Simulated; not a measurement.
Records of electronic-structure calculations.

**Lattice dynamics of ZnBr2 (model cell, started as rutile)**

It takes space group P4_2/mnm (No. 136, tetragonal). The conventional cell has a = 6.378 Å, b = 6.378 Å, c = 3.710 Å, α = 90.00°, β = 90.00°, γ = 90.00°. Zn has 6 Br at 2.52 to 2.80 Å nearest. Nearest to Br lie 3 Zn at 2.52 to 2.80 Å. Farther neighbours and most contacts between anions are not listed.

```xyz
6
Lattice="6.3778 0.0000 0.0000 0.0000 6.3778 0.0000 0.0000 0.0000 3.7095" Properties=species:S:1:pos:R:3 pbc="T T T"
Zn    0.0000    0.0000    0.0000
Zn    3.1889    3.1889    1.8548
Br    1.9794    1.9794    0.0000
Br    4.3984    4.3984    0.0000
Br    5.1683    1.2095    1.8548
Br    1.2095    5.1683    1.8548
```

```yaml
method: DFT PBEsol, scalar-relativistic, plane waves, PAW
program: unnamed code
settings_of_one_run: cutoff 420 eV, 4×4×6 k-mesh, 1×1×2 q-mesh, fixed occupations
cost: 3 runs, 3.4 min in all on 8 threads of Intel Xeon 6975P-C (Granite Rapids), shared host (the runs of this entry)
notes: The structure was built from a prototype and need not be the compound’s stable phase. The program’s warnings: field response mesh resolution, phonon interpolation lacks quadrupole term and vibrations at or below zero. With the field response the log warns that the k mesh is coarse for the force constants too, so the frequencies may not be converged. The q mesh is too sparse to interpolate, so only the solved wavevectors are given. The program warns that the interpolation holds no quadrupole term, so branches close to Γ can be off in this crystal. The starting cell was built on a prototype and not taken from a measurement, so the phase need not exist. With the macroscopic field of the longitudinal modes the top of the zone-centre spectrum lies at 223 cm⁻¹, against 195 cm⁻¹ without it. These are harmonic frequencies at zero temperature: anharmonic shifts, linewidths and thermal expansion are left out.
space_group_after_relaxation_within_0p01_a: P4_2/mnm
volume_per_atom: 25.1 Å³
gap_on_the_k_mesh: 1.79 eV
highest_optical_mode_at_the_zone_centre_no_lo_to_term: 195 cm⁻¹
top_of_the_zone_centre_spectrum_with_the_field: 223 cm⁻¹
lowest_optical_zone_centre_mode: -46.1 cm⁻¹
mean_high_frequency_dielectric_constant: 5.02
largest_born_charge_third_of_the_trace: 2.70 e
lowest_mode_on_the_q_mesh_acoustic_modes_at_gamma_apart: -51.0 cm⁻¹
imaginary_modes_on_the_1x1x2_q_mesh: yes
```

Modes are clearly imaginary (beyond 10i cm⁻¹) at 2 of the 2 irreducible wavevectors, most at q = (0, 0, -0.5) (51.0i cm⁻¹), so this structure is not a minimum of the energy. Without the field, the optical modes at Γ span -46 to 195 cm⁻¹ (negative means imaginary).

[Logs are printed without paths, hosts, clocks, repeated set-up lines and the standing remarks that a program may print on its own settings, such as how far it seeks lower states.]

[Hosts, paths, dates, database ids (printed as entryN), source tags and the programs' standing remarks are cut or masked in the printed files.]
